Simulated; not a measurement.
# I(V) of Cr(100) / 1 layer MgO / Cr(100), part 2 of 2

Wanted: I(V), the biased transmission and the potential profile of Cr(100) / 1 layer MgO / Cr(100).

unnamed code; plane-wave DFT, PBE+D3(BJ), PAW files; relaxation of a short slab with its lowest layers held; PAW set soft_1 (the session's first sound run).

So far. Step 2 (Relaxation of a short slab): One spacing between layers goes from 1.44 Å at the start to 1.13 Å. The largest force component on a free atom ends at 0.021 eV/Å, under the tolerance of 0.03, after 7 steps.

### Step 3. Under bias

Bulk layers are now laid under and over the relaxed middle, so that the leads repeat exactly. The density is solved on a 7×7 mesh with one point along the slab's normal, since vacuum closes the cell; the transmission takes a finer 18×18 mesh, because tunnelling weighs small parts of the zone. The current is taken at 300 K, and the energy step of 0.036 eV resolves that Fermi function; the density is filled with the wider smearing of 0.1 eV, which the coarser mesh needs. The outer part of each lead acts as a reservoir.

This step: plane-wave DFT, PBE, PAW files; density and current solved under bias between two reservoirs (Landauer), middle relaxed in a short slab, bulk layers laid on; PAW set soft_1.

System of this step: Cr(100) / 1 layer MgO / Cr(100). The cell holds 33 atoms: 31 Cr, 1 O and 1 Mg. Its edges and angles: a = 2.884 Å, b = 2.884 Å, c = 59.366 Å, α = 90.0°, β = 90.0°, γ = 90.0°. It derives from MgO and Cr. Regions: left lead, 16 atoms (16 Cr); barrier, 2 atoms (1 O and 1 Mg); right lead, 15 atoms (15 Cr). Vacuum lies along c.

input.yaml

```yaml
crystal:
  lattice:
    - [2.8839, 0.0, 0.0]
    - [0.0, 2.8839, 0.0]
    - [0.0, 0.0, 59.3658664161]
  atoms:
    - { symbol: Cr, position: [0.5, 0.5, 0.1179128752] }
    - { symbol: Cr, position: [0.0, 0.0, 0.1422020853] }
    - { symbol: Cr, position: [0.5, 0.5, 0.1664912954] }
    - { symbol: Cr, position: [0.0, 0.0, 0.1907805054] }
    - { symbol: Cr, position: [0.5, 0.5, 0.2150697155] }
    - { symbol: Cr, position: [0.0, 0.0, 0.2393589256] }
    - { symbol: Cr, position: [0.5, 0.5, 0.2636481356] }
    - { symbol: Cr, position: [0.0, 0.0, 0.2879373457] }
    - { symbol: Cr, position: [0.5, 0.5, 0.3122265557] }
    - { symbol: Cr, position: [0.0, 0.0, 0.3365157658] }
    - { symbol: Cr, position: [0.5, 0.5, 0.3608049759] }
    - { symbol: Cr, position: [0.0, 0.0, 0.3850941859] }
    - { symbol: Cr, position: [0.5, 0.5, 0.409383396] }
    - { symbol: Cr, position: [0.0, 0.0, 0.4336726061] }
    - { symbol: Cr, position: [0.5, 0.5, 0.4584748635] }
    - { symbol: Cr, position: [0.0, 0.0, 0.4790495722] }
    - { symbol: O, position: [0.0, 0.0, 0.5128818891] }
    - { symbol: Mg, position: [0.5, 0.5, 0.5130893595] }
    - { symbol: Cr, position: [0.0, 0.0, 0.5469183384] }
    - { symbol: Cr, position: [0.5, 0.5, 0.5663273939] }
    - { symbol: Cr, position: [0.0, 0.0, 0.590616604] }
    - { symbol: Cr, position: [0.5, 0.5, 0.6149058141] }
    - { symbol: Cr, position: [0.0, 0.0, 0.6391950241] }
    - { symbol: Cr, position: [0.5, 0.5, 0.6634842342] }
    - { symbol: Cr, position: [0.0, 0.0, 0.6877734443] }
    - { symbol: Cr, position: [0.5, 0.5, 0.7120626543] }
    - { symbol: Cr, position: [0.0, 0.0, 0.7363518644] }
    - { symbol: Cr, position: [0.5, 0.5, 0.7606410744] }
    - { symbol: Cr, position: [0.0, 0.0, 0.7849302845] }
    - { symbol: Cr, position: [0.5, 0.5, 0.8092194946] }
    - { symbol: Cr, position: [0.0, 0.0, 0.8335087046] }
    - { symbol: Cr, position: [0.5, 0.5, 0.8577979147] }
    - { symbol: Cr, position: [0.0, 0.0, 0.8820871248] }
kpoints:
  mp_grid: { grid: [7, 7, 1] }
hamiltonian:
  xc: pbe
  pseudopotentials: { kind: paw, paw: { folder: soft_1 } }
scf:
  occupations: { method: fermi_dirac, width: 0.1 }
  max_iter: 80
output:
  current_voltage:
    leads: [[5, 7], [26, 28]]
    bias: [0.25, 0.5, 1.0]
    kmesh: [18, 18]
    de: 0.036
    electrode_ends: [15, 18]
  write_potential: true
  write_density: true
  volumetric_format: npy
  elf: true
```

The run is started by

```
> dft run input.yaml --threads 4 --pin off --max-ram 15360MiB --backend cpu --events-out ev --progress --plain --runs-dir out
```

Numbers of over 12 decimals in the logs are rounded to 6 here.

What it wrote:

```text
[...]
Crystal: 33 atoms, lattice volume = 493.739 Å³
Basis set: ecut = 420 eV, 9595 PW (Γ)
Bands: 270, of which v1, the nominal top of the filled ones, is band 225 counted from 1 (224 counted from 0)
Symmetry: 8 space group operations
[...]
k-points: 10 of 49
[...]
SCF iter   1: F=—  HF=-107255.701299 eV  |F-HF|=—  |Δ(HF+E_count)|=         —  Δρ=2.26e-1  dr2=1.31e3  ethr=3.10e-3  ⟨swp⟩=6.8  Hψ=11888  notcnv=0
[...]
SCF iter  18: F=-107197.359300 eV  HF=-107197.359300 eV  |F-HF|=6.89e-8  |Δ(HF+E_count)|=   1.62e-8  Δρ=1.29e-6  dr2=7.62e-8  ethr=2.22e-11  ⟨swp⟩=14.6  Hψ=9097  notcnv=0
SCF 1 converged in 18 iterations: F = -107197.359300 eV  dr2 = 7.62e-8
[...]
bias +0 V, iteration  1: dr2 2.11e-2 eV, mean Fermi level 13.6426 eV
bias +0 V, iteration  2: dr2 7.08e-3 eV, mean Fermi level 13.6470 eV
bias +0 V, iteration  3: dr2 1.46e-3 eV, mean Fermi level 13.6448 eV
bias +0 V, iteration  4: dr2 4.84e-4 eV, mean Fermi level 13.6445 eV
bias +0 V, iteration  5: dr2 3.68e-5 eV, mean Fermi level 13.6449 eV
bias +0 V, iteration  6: dr2 3.27e-6 eV, mean Fermi level 13.6450 eV
bias +0 V, iteration  7: dr2 4.07e-7 eV, mean Fermi level 13.6451 eV
bias +0 V, iteration  8: dr2 7.03e-8 eV, mean Fermi level 13.6451 eV
bias +0.25 V, iteration  1: dr2 2.02e2 eV, mean Fermi level 13.6408 eV
bias +0.25 V, iteration  2: dr2 5.80e1 eV, mean Fermi level 13.6435 eV
bias +0.25 V, iteration  3: dr2 2.40e0 eV, mean Fermi level 13.6381 eV
bias +0.25 V, iteration  4: dr2 1.24e-1 eV, mean Fermi level 13.6418 eV
bias +0.25 V, iteration  5: dr2 4.09e-2 eV, mean Fermi level 13.6417 eV
bias +0.25 V, iteration  6: dr2 9.30e-3 eV, mean Fermi level 13.6412 eV
bias +0.25 V, iteration  7: dr2 3.45e-4 eV, mean Fermi level 13.6414 eV
bias +0.25 V, iteration  8: dr2 1.15e-4 eV, mean Fermi level 13.6413 eV
bias +0.25 V, iteration  9: dr2 3.81e-5 eV, mean Fermi level 13.6413 eV
bias +0.25 V, iteration 10: dr2 3.19e-6 eV, mean Fermi level 13.6413 eV
bias +0.25 V, iteration 11: dr2 7.34e-7 eV, mean Fermi level 13.6413 eV
bias +0.25 V, iteration 12: dr2 2.76e-7 eV, mean Fermi level 13.6413 eV
bias +0.25 V, iteration 13: dr2 3.69e-8 eV, mean Fermi level 13.6413 eV
bias +0.5 V, iteration  1: dr2 1.26e0 eV, mean Fermi level 13.6375 eV
bias +0.5 V, iteration  2: dr2 7.62e-1 eV, mean Fermi level 13.6364 eV
bias +0.5 V, iteration  3: dr2 1.58e-1 eV, mean Fermi level 13.6341 eV
bias +0.5 V, iteration  4: dr2 6.26e-2 eV, mean Fermi level 13.6350 eV
bias +0.5 V, iteration  5: dr2 5.57e-3 eV, mean Fermi level 13.6344 eV
bias +0.5 V, iteration  6: dr2 7.29e-4 eV, mean Fermi level 13.6345 eV
bias +0.5 V, iteration  7: dr2 2.02e-4 eV, mean Fermi level 13.6345 eV
bias +0.5 V, iteration  8: dr2 4.23e-5 eV, mean Fermi level 13.6344 eV
bias +0.5 V, iteration  9: dr2 1.27e-5 eV, mean Fermi level 13.6345 eV
bias +0.5 V, iteration 10: dr2 2.81e-6 eV, mean Fermi level 13.6345 eV
bias +0.5 V, iteration 11: dr2 4.07e-7 eV, mean Fermi level 13.6345 eV
bias +0.5 V, iteration 12: dr2 2.24e-7 eV, mean Fermi level 13.6345 eV
bias +0.5 V, iteration 13: dr2 8.16e-8 eV, mean Fermi level 13.6345 eV
bias +1 V, iteration  1: dr2 4.79e0 eV, mean Fermi level 13.6333 eV
bias +1 V, iteration  2: dr2 1.48e-1 eV, mean Fermi level 13.6290 eV
bias +1 V, iteration  3: dr2 9.60e-2 eV, mean Fermi level 13.6284 eV
bias +1 V, iteration  4: dr2 2.74e-2 eV, mean Fermi level 13.6287 eV
bias +1 V, iteration  5: dr2 4.13e-3 eV, mean Fermi level 13.6285 eV
bias +1 V, iteration  6: dr2 1.52e-3 eV, mean Fermi level 13.6286 eV
bias +1 V, iteration  7: dr2 2.80e-4 eV, mean Fermi level 13.6286 eV
bias +1 V, iteration  8: dr2 7.97e-5 eV, mean Fermi level 13.6286 eV
bias +1 V, iteration  9: dr2 1.75e-5 eV, mean Fermi level 13.6285 eV
bias +1 V, iteration 10: dr2 4.26e-6 eV, mean Fermi level 13.6285 eV
bias +1 V, iteration 11: dr2 1.53e-6 eV, mean Fermi level 13.6285 eV
bias +1 V, iteration 12: dr2 4.97e-7 eV, mean Fermi level 13.6285 eV
bias +1 V, iteration 13: dr2 5.98e-8 eV, mean Fermi level 13.6285 eV
transmission: 166 of 1650 steps passed
transmission: 330 of 1650 steps passed
[...]
transmission: 1650 of 1650 steps passed
[...]
SCF converged after 18 iterations
Free energy (F): -107197.359300 eV
[...]
Internal energy: -107196.283785 eV  (E = F + TS)
E sigma→0 (E₀):  -107196.821543 eV
Entropy (-TS):   -1.075514 eV (-32.591 meV/atom)
Fermi energy:    13.643480 eV
[...]
--- Band table (eV; the first three rows and the last of 10) ---
  k-point 0: bands = [... 221 lower, 13.3043, 13.3608, 13.4057, 13.4057, 13.4289, 13.4655, 13.4659, 13.5255, ... 41 higher]
  k-point 1: bands = [... 221 lower, 13.5435, 13.5923, 13.6392, 13.6517, 13.6521, 13.7256, 13.7417, 13.7510, ... 41 higher]
  k-point 2: bands = [... 221 lower, 13.4210, 13.4839, 13.5502, 13.6740, 13.7599, 13.7795, 13.8090, 13.8830, ... 41 higher]
  k-point 9: bands = [... 221 lower, 13.9653, 14.2569, 14.4371, 14.5541, 14.5542, 14.5553, 14.5556, 14.6023, ... 41 higher]
--- Current–voltage curve ---
  leads      : [5, 7] from 7.00 to 25.75 and [26, 28] from 33.62 to 52.37 Å, reservoirs outside 18.93 and 40.44
  electrodes : end at 28.44 and 32.47 Å
  density    : 529 bands, filled at a thermal energy of 1.000e-1 eV; current at 300 K
  bias (V)   current (A)   every other point   every other energy   edges, levels   drop (V)   electrons moved   misfit (meV)   iterations
        +0      0.0000e0            0.0000e0             0.0000e0        0.0000e0     +0.000            0.00e0           59.2   8
     +0.25     2.6180e-6           2.7756e-6            2.6110e-6       4.2723e-8     +0.215           1.02e-3           78.5   13
      +0.5     5.0807e-6           5.0788e-6            5.1007e-6       7.2113e-8     +0.439           4.64e-3           82.1   13
        +1     8.0673e-6           7.9783e-6            8.1017e-6       1.4509e-7     +0.867           1.04e-2           92.7   13
  At 0 V the conductance is 1.1997e-5 S, 1.4424e14 S/m².
```

Elapsed: 26 min, on 4 threads of Intel Xeon Platinum 8259CL at 2.50GHz (Skylake/Cascade Lake), shared host; peak memory 6.4 GiB.

The column dr2 measures how far the density is from self-consistency, as an energy; F and HF (Harris–Foulkes) agree once it is small.

This step gave:

```yaml
free_energy: -107197.3593 eV
energy_at_zero_smearing: -107196.8215 eV
fermi_energy: 13.64 eV
conductance_at_0_v: 1.44e14 S/m²
conductance_at_0_v_per_cell: 0.1548 G₀
current_at_0p25_v: 2.62e-6 A
voltage_drop_at_0p25_v: 0.2151 V
current_at_0p5_v: 5.08e-6 A
voltage_drop_at_0p5_v: 0.4386 V
current_at_1_v: 8.07e-6 A
voltage_drop_at_1_v: 0.8672 V
cell_area: 8.317 Å²
i_v_at_the_lowest_positive_bias_per_cell: 0.1352 G₀
```

Cell area 8.317 Å². The current through one cell, I by bias:

```tsv
bias (V)	current through one cell, I (μA)
0.000	0
0.250	2.62
0.500	5.08
1.000	8.07
```

Curves for up to five of the biases; the window between the two Fermi levels is ±V/2. Table of transmission per spin, zone mean by energy, zero at the mean Fermi level; read off at these points:

```tsv
energy (eV)	0 V	0.25 V	0.5 V	1 V
-0.792	-	-	-	0.274
-0.720	-	-	-	0.222
-0.648	-	-	-	0.232
-0.540	-	-	0.224	0.183
-0.468	-	-	0.223	0.137
-0.396	-	0.301	0.203	0.106
-0.324	-	0.211	0.132	0.108
-0.252	0.197	0.182	0.145	0.0962
-0.144	0.167	0.166	0.160	0.106
-0.072	0.174	0.161	0.153	0.112
0.000	0.155	0.138	0.121	0.145
0.036	0.161	0.137	0.120	0.158
0.072	0.150	0.116	0.110	0.182
0.144	0.130	0.118	0.113	0.154
0.252	0.115	0.116	0.112	0.0726
0.324	-	0.119	0.0848	0.0622
0.396	-	0.101	0.0627	0.0635
0.468	-	-	0.0630	0.0537
0.540	-	-	0.0678	0.0495
0.648	-	-	-	0.0530
0.720	-	-	-	0.0768
0.792	-	-	-	0.0861
```

The open channels of the leads at 0 V, zone mean by energy, zero at the Fermi level:

```tsv
energy (eV)	channels left	channels right
-0.288	1.19	1.22
-0.252	1.22	1.22
-0.216	1.19	1.22
-0.180	1.23	1.19
-0.144	1.23	1.23
-0.108	1.31	1.30
-0.072	1.43	1.40
-0.036	1.35	1.36
0.000	1.29	1.31
0.036	1.34	1.29
0.072	1.33	1.36
0.108	1.33	1.38
0.144	1.34	1.34
0.180	1.28	1.30
0.216	1.55	1.55
0.252	1.60	1.60
0.288	1.69	1.62
```

Hartree potential energy less that at 0 V, planar mean against z:

```tsv
z (Å)	0.25 V (eV)	0.5 V (eV)	1 V (eV)
0	-0.00468	-0.0115	-0.0178
2	0.0463	0.0905	0.186
4	0.0959	0.190	0.385
6	0.124	0.245	0.494
8	0.121	0.239	0.483
10	0.121	0.238	0.482
12	0.118	0.234	0.474
14	0.115	0.229	0.463
16	0.112	0.224	0.454
18	0.109	0.220	0.440
20	0.104	0.210	0.424
22	0.0990	0.209	0.420
24	0.0879	0.200	0.393
26	0.0607	0.182	0.367
28	0.0502	0.173	0.335
30	0.0156	0.0542	0.0725
32	-0.0324	-0.128	-0.305
34	-0.0589	-0.164	-0.359
36	-0.0887	-0.199	-0.401
38	-0.0941	-0.201	-0.402
40	-0.108	-0.223	-0.435
42	-0.117	-0.237	-0.457
44	-0.120	-0.243	-0.476
46	-0.124	-0.251	-0.496
48	-0.126	-0.256	-0.508
50	-0.128	-0.259	-0.515
52	-0.129	-0.261	-0.517
54	-0.129	-0.261	-0.517
56	-0.0898	-0.182	-0.359
58	-0.0395	-0.0812	-0.157
```

Valence density in the ca plane at fractional y = 0.000, with atoms of Cr and O within 0.2 Å of it. It is the smooth field of the valence electrons, not physical close to the nuclei.

Ten even steps from '0' (0 e/Å³) to '9' (19 e/Å³), each cell a mean:
```
37400000374000026510013100166100015620000156
01000000010000001100000000011000001100000011
00000000000000000000000000000000000000000000
00000000000000000000000000000000000000000000
00000000000000000000000000000000000000000000
00000000000000000000000000000000000000000000
24200000242000013310011100133100003310000133
59610000595000029820023200288200027930000289
```
Columns run along c (16.0 Å, from fractional 0.38 to 0.65 of the cell), rows up along a (2.9 Å). Atoms in or near the plane, at fractional coordinates: Cr at (0.39, 0.00), Cr at (0.43, 0.00), Cr at (0.48, 0.00), O at (0.51, 0.00), Cr at (0.55, 0.00), Cr at (0.59, 0.00), Cr at (0.64, 0.00).

Electrostatic potential energy in the ca plane at fractional y = 0.000, with atoms of Cr and O within 0.2 Å of it. With pseudopotentials it is smooth inside the atoms' cores, unlike the true potential.

Ten even steps from '0' (-21 eV) to '9' (15 eV), each cell a mean:
```
01028983010389501116600176011169711105996111
21269996212699841148964698411489851138998411
87799999877999987789999999877899987789999877
99999999999999999999999999999999999999999999
98999999989999998899999999988999999899999998
53589998535899964468987898644699974368999743
00048994000489710027820387200279820016997200
03117982131289502205500065022058602204996022
```
Columns run along c (16.0 Å, from fractional 0.38 to 0.65 of the cell; values clipped at the 3rd and 97th percentile), rows up along a (2.9 Å). Atoms in or near the plane, at fractional coordinates: Cr at (0.39, 0.00), Cr at (0.43, 0.00), Cr at (0.48, 0.00), O at (0.51, 0.00), Cr at (0.55, 0.00), Cr at (0.59, 0.00), Cr at (0.64, 0.00).

ELF in the ca plane at fractional y = 0.000, with atoms of Cr and O within 0.2 Å of it. It is the smooth field of the valence electrons, not physical close to the nuclei.

Values, 5 rows by 16 columns, each cell a mean:
```
0.62 0.30 0.29 0.62 0.31 0.36 0.52 0.54 0.70 0.33 0.53 0.28 0.55 0.33 0.30 0.59
0.19 0.37 0.38 0.19 0.39 0.32 0.18 0.31 0.44 0.17 0.25 0.44 0.20 0.31 0.43 0.19
0.35 0.45 0.45 0.34 0.43 0.44 0.32 0.15 0.13 0.28 0.41 0.44 0.35 0.44 0.45 0.36
0.25 0.33 0.33 0.25 0.36 0.29 0.23 0.42 0.62 0.18 0.26 0.40 0.24 0.28 0.39 0.25
0.75 0.29 0.29 0.76 0.29 0.40 0.62 0.54 0.64 0.40 0.64 0.24 0.66 0.37 0.27 0.72
```
Columns run along c (16.0 Å, from fractional 0.38 to 0.65 of the cell), rows up along a (2.9 Å). Atoms in or near the plane, at fractional coordinates: Cr at (0.39, 0.00), Cr at (0.43, 0.00), Cr at (0.48, 0.00), O at (0.51, 0.00), Cr at (0.55, 0.00), Cr at (0.59, 0.00), Cr at (0.64, 0.00).

The biased cycles converged, and the potential of a lead differs from one period to the next by at most 93 meV, more than the few hundredths of an eV wanted.

By hand: at 1 V the transmission averages 0.104 per spin between −V/2 and V/2, so I ≈ G0 T V = 7.748×10⁻⁵ S × 0.104 × 1 V = 8.1e-6 A, against 8.1e-6 A from the program's sum.

### Step 4. Slope of the curve

This step: plane-wave DFT, PBE, PAW files; density and current solved under bias between two reservoirs (Landauer), differences of the sweep; PAW set soft_1.

Table of dI/dV by differences by bias:

```tsv
bias (V)	dI/dV by differences (G0 a cell)
0.125	0.135
0.375	0.127
0.750	0.0771
```

### Step 5. What came out

```yaml
conductance_at_0_v: 1.4e14 S/m²
current_density_at_0p25_v: 3.15e13 A/m²
current_density_at_0p5_v: 6.11e13 A/m²
current_density_at_1_v: 9.70e13 A/m²
voltage_drop_at_1_v: 0.867 V
```

What this shows: The junction passes 9.7e13 A/m² at 1 V and has a conductance of 1.4e14 S/m² at 0 V. With 0.15 G0 per surface cell the junction lies between tunnelling and contact. 86.7 % of the bias falls between the cuts in the two leads at 1 V, the rest at the reservoirs. I/V changes by a factor of 0.77 from 0.25 to 1 V: the curve is sublinear. The leads' potential fails to repeat by up to 93 meV, more than the few hundredths of an eV wanted. On every other k-point the current differs by up to 6.0 % (at 0.25 V), a sign, though no proof, that the mesh serves. So thin a layer is no tunnel barrier yet. The runs have no spin polarisation, although Cr can order magnetically, which would change the channels. The MgO is strained by -3.2 % in plane.

[Logs are printed without paths, hosts, clocks, repeated set-up lines and the standing remarks that a program may print on its own settings, such as how far it seeks lower states.]

[Hosts, paths, dates, database ids (printed as entryN), source tags and the programs' standing remarks are cut or masked in the printed files.]
